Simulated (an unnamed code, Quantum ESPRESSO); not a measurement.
# H-GeGe-H chair, 1 layer: the gap on the mesh at a withheld member of a series

How the rows were computed: Quantum ESPRESSO 7.5, PBE, SG15 norm-conserving. Cell and atoms are relaxed under PBE (GBRV files) and held. Screened hybrids with norm-conserving files, screening 0.106 per bohr, fixed occupations, a 9×9×1 mesh with exchange on 3×3×1 q points. Levels count from the potential in the middle of the vacuum. The series steps the share of short-range exact exchange (0.25 is HSE06, 0 is PBE).

```
share of short-range exact exchange  gap on the mesh (eV)
                                  0                 1.046
                                0.1                 1.385
                               0.15                 1.562
                               0.25                 1.929
                                0.3                 2.119
                                0.4                 2.511
```

To predict: What is the gap on the mesh at 0.2?

By hand: The rows at 0.15 and 0.25 give a slope of (1.929 − (1.562))/(0.25 − (0.15)) = 3.67, so a straight line gives 1.746 eV. A parabola through these and the row at 0.1 gives 1.743 eV.

What the calculation gave: 1.743 eV. The line misses by +0.002 and the parabola by 0.000 eV. Both misses are under 5 % of the step from the nearer row.

**Limits.** Gaps are those of the mesh; no spin-orbit coupling; the q mesh was not tested; the geometry stays that of PBE.

Wall times in the study that this comes from, which may hold more runs than are used here (GeH, 4 atoms), all on 4 MPI ranks of Arm Neoverse V1, shared host:

| program | run | level | k-mesh | cutoff | runs | wall time |
| --- | --- | --- | --- | --- | --- | --- |
| Quantum ESPRESSO's pw.x | SCF | PBE | 9×9×1 | 60 Ry | 1 | 17 s |
| Quantum ESPRESSO's pp.x | post-processing | PBE | – | – | 1 | 0.8 s |
| Quantum ESPRESSO's pw.x | SCF | screened hybrid | 9×9×1 | 60 Ry | 5 | 1.7 to 3 min each |
| Quantum ESPRESSO's pp.x | post-processing | screened hybrid | – | – | 5 | 0.8 to 0.83 s each |
| Quantum ESPRESSO's pw.x | SCF | HSE06 | 9×9×1 | 60 Ry | 1 | 2.5 min |
| Quantum ESPRESSO's pp.x | post-processing | HSE06 | – | – | 1 | 0.82 s |

Each time is that of one step. Some steps read the files of earlier runs, which need not all be listed here.

[Logs are printed without paths, hosts, clocks, repeated set-up lines and the standing remarks that a program may print on its own settings, such as how far it seeks lower states.]
